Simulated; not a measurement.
```json
{"subject": "Ca2Si (model cell, started as cuprite): from the cell to its phonons", "lattice_ang": [[6.3618, 0.0, 0.0], [0.0, 6.3618, 0.0], [0.0, 0.0, 6.3618]], "atoms": [["Si", 1.0, 0.0, 1.0], ["Si", 0.5, 0.5, 0.5], ["Ca", 0.25, 0.25, 0.25], ["Ca", 0.75, 0.75, 0.25], ["Ca", 0.75, 0.25, 0.75], ["Ca", 0.25, 0.75, 0.75]], "method": "DFT PBEsol, scalar-relativistic, plane waves, PAW", "program": "unnamed code", "settings": "cutoff 420 eV, 6×6×6 k-mesh, Methfessel-Paxton occupations, smearing width 0.15 eV", "cost": "1 run, 25 s in all on 8 threads of Arm Neoverse V2, shared host (the runs of this entry)", "notes": "The structure was built from a prototype and need not be the compound’s stable phase. With no gap, or one that is small against the smearing, the frequencies hang on the k mesh and the smearing, most of all near Kohn anomalies. The starting cell was built on a prototype and not taken from a measurement, so the phase need not exist. These are harmonic frequencies at zero temperature: anharmonic shifts, linewidths and thermal expansion are left out.", "results": {"space_group_within_0p01_a": "Pn-3m", "volume_per_atom": "42.9 Å³", "electronic_character": "no gap on this mesh", "highest_optical_mode_at_the_zone_centre_no_lo_to_term": "318 cm⁻¹", "lowest_optical_zone_centre_mode": "-126 cm⁻¹", "imaginary_modes_at_gamma_the_only_wavevector_solved": "yes"}}
```

[Logs are printed without paths, hosts, clocks, repeated set-up lines and the standing remarks that a program may print on its own settings, such as how far it seeks lower states.]

[Hosts, paths, dates, database ids (printed as entryN), source tags and the programs' standing remarks are cut or masked in the printed files.]
